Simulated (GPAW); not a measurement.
Entries from a set of simulations; values are calculated unless marked as measured.

## The basis that the transmission of graphene, current along armchair, 3 cells wide; a Co atom over a ring needs

The cell holds 97 atoms: 96 C and 1 Co. Its edges and angles: a = 7.380 Å, b = 12.000 Å, c = 34.087 Å, α = 90.0°, β = 90.0°, γ = 90.0°. Regions: left lead, 36 atoms (36 C); channel, 25 atoms (24 C and 1 Co); right lead, 36 atoms (36 C). Vacuum lies along b. The structure is stacked along c, and the current runs across the ab planes.

| Property | Result |
| --- | --- |
| method | GPAW LCAO, PAW setups; Landauer transmission from Green's functions with principal layers (ASE), zero bias (and 1 further level or step) |
| program | GPAW 26.7.0 |
| settings of one run | szp(dzp) basis, PBE, grid spacing 0.18 Å, smearing width 0.1 eV, energies (-1.5, 1.5, 0.075) eV, broadening 0.001 eV, 6×1×2 SCF mesh, 8 k-points along the leads, period 8.52169 Å, temperature 300 K, bias (0.1, 0.2, 0.5, 1, 1.5, 2) V, collinear spin, repeats 2, starting moments on C and Co, summing to 4 μB |
| cost | 4 runs, 2.8 h in all on 1 thread of Arm Neoverse V2, shared host (the runs of this entry) |
| notes | The geometry was built from estimated bond lengths and not relaxed, so the numbers describe this model structure. The currents use the zero-bias T(E) throughout, which holds only while the bias is small against the distance to the nearest feature. One magnetic start was tried; another order may lie lower. |
| conductance | 0.0768 G₀ |
| transmission at the Fermi level, mean of the spins | 0.0764 |
| open channels of the lead there | 0.133 |

In the szp basis the junction conducts 0.0768 G₀ at 300 K, with T = 0.0764 as the mean of the two spins at the Fermi level; the sz basis reaches that conductance within 10 %. The scatterer reflects about 43 % of the incoming channels at the Fermi level.

[Hosts, paths, dates, database ids (printed as entryN), source tags and the programs' standing remarks are cut or masked in the printed files.]
